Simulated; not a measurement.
Computed results, one entry a study.

**Lattice dynamics of InTe2 (built on the sites of a database entry of BiO2)**

The structure is cubic, space group Fm-3m (No. 225). The conventional cell has a = 7.249 Å, b = 7.249 Å, c = 7.249 Å, α = 90.00°, β = 90.00°, γ = 90.00°. In has 8 Te at 3.14 Å nearest. Nearest to Te lie 4 In at 3.14 Å. Farther neighbours and most contacts between anions are not listed.

```yaml
method: DFT PBE+D3(BJ), scalar-relativistic, plane waves, PAW
program: unnamed code
settings_of_one_run: cutoff 420 eV, 12×12×12 k-mesh, 4×4×4 q-mesh, Methfessel-Paxton occupations, smearing width 0.2 eV
cost: 5 runs, 7.2 min in all on 8 threads of Intel Xeon Platinum 8488C (Sapphire Rapids), shared host (the runs of this entry)
notes: The structure was built from a prototype and need not be the compound’s stable phase. The program’s warnings: vibrations at or below zero. With no gap, or one that is small against the smearing, the frequencies hang on the k mesh and the smearing, most of all near Kohn anomalies. The phonon runs are without spin polarisation, although the cell has an odd electron count. Spin-orbit coupling is left out, which can matter for the heavy elements here. In the phonons the program treats the change of the C6 weights of the dispersion term with coordination only in part. The starting cell was built on a prototype and not taken from a measurement, so the phase need not exist. These are harmonic frequencies at zero temperature: anharmonic shifts, linewidths and thermal expansion are left out.
space_group_after_relaxation_within_0p01_a: Fm-3m
volume_per_atom: 31.7 Å³
electronic_character: no gap on this mesh
highest_optical_mode_at_the_zone_centre_no_lo_to_term: 88.9 cm⁻¹
lowest_optical_zone_centre_mode: 38.9 cm⁻¹
lowest_mode_on_the_q_mesh_acoustic_modes_at_gamma_apart: -89.2 cm⁻¹
highest_frequency_on_the_path_or_at_a_solved_wavevector: 103 cm⁻¹
imaginary_modes_on_the_4x4x4_q_mesh: yes
```

Modes are clearly imaginary (beyond 10i cm⁻¹) at 7 of the 8 irreducible wavevectors, most at q = (0, -0.5, -0.5) (89.2i cm⁻¹), so this structure is not a minimum of the energy. The optical modes at Γ span 39 to 89 cm⁻¹.

[Logs are printed without paths, hosts, clocks, repeated set-up lines and the standing remarks that a program may print on its own settings, such as how far it seeks lower states.]

[Hosts, paths, dates, database ids (printed as entryN), source tags and the programs' standing remarks are cut or masked in the printed files.]
